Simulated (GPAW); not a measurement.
Computed results, one entry a study.

### Ti K-edge XANES of rock-salt (TiN)₁₋ₓ(TiC)ₓ at x = 0.25

The cell holds 16 atoms: 8 Ti, 6 N and 2 C. Cell: a = 6.027 Å, b = 6.027 Å, c = 6.027 Å, α = 60.0°, β = 60.0°, γ = 60.0°. 16-atom rock-salt cell, 2 of 8 N sites taken by C at random, lattice constants typed for the ends and interpolated (Vegard), atoms relaxed.

```yaml
method: X-ray absorption from dipole matrix elements to empty bands, plane-wave PAW LDA (and 2 further levels or steps)
program: GPAW 26.7.0
settings_of_one_run: absorber element Ti, edge K, core hole XCH, cutoff 500 eV, 5×5×5 k-mesh, smearing width 0.1 eV, charge keyword -1 e, hole distance 6.027 Å, k mesh spectrum 6×6×6, empty bands 121, core width tabulated 0.94 eV
cost: 6 runs, 48 min in all on 4 MPI ranks of Arm Neoverse V1, shared host (the runs of this entry)
notes: The strongest dipole feature below the main edge lies at 4.6 eV (height 0.56); the site lacks an inversion centre, which allows local p–d mixing besides the mixing with the neighbours’ empty states; the run doesn’t separate the two. The holes are only 6.0 Å apart, so the shape is probably not converged with cell size; no larger cell was run here.
absorber_and_edge: Ti K, atom 5 of the ground-state input (counted from 1)
surroundings: 2 C at 2.12 Å, 3 N at 2.13 Å and 1 N at 2.14 Å (octahedral)
highest_intensity_below_24_ev: 17.0 eV above the zero, height 2.51
photon_energy_of_the_zero_with_the_added_terms: 4947.7 eV (raw 4970.3 eV; LDA puts this hole about 13 eV below PBE, itself good to a few eV)
```

The Ti K edge of atom 5, with 2 C at 2.12 Å, 3 N at 2.13 Å and 1 N at 2.14 Å (octahedral), has its highest intensity of the first 24 eV at 17.0 eV above the zero, near 4965 eV in photon energy (LDA puts this hole about 13 eV below PBE, itself good to a few eV), 2.5 times the mean level of the first 20 eV (Gaussian full width 0.94 eV up to 4 eV, rising linearly to 3.5 eV at 25 eV). At the Ti K edge of atom 5 polarisation matters most near 16.5 eV, where the curves differ by 0.3 on this scale.

[Logs are printed without paths, hosts, clocks, repeated set-up lines and the standing remarks that a program may print on its own settings, such as how far it seeks lower states.]

[Hosts, paths, dates, database ids (printed as entryN), source tags and the programs' standing remarks are cut or masked in the printed files.]

[Lists of maxima count a maximum above −3 eV only where it reaches 4 % of the highest in the window and stands out from its surroundings by 2 % of it (1.5 % where it reaches 55 %); shoulders and weaker maxima are passed over, and of the rest the first, up to two pre-edge ones and the few strongest are named.]
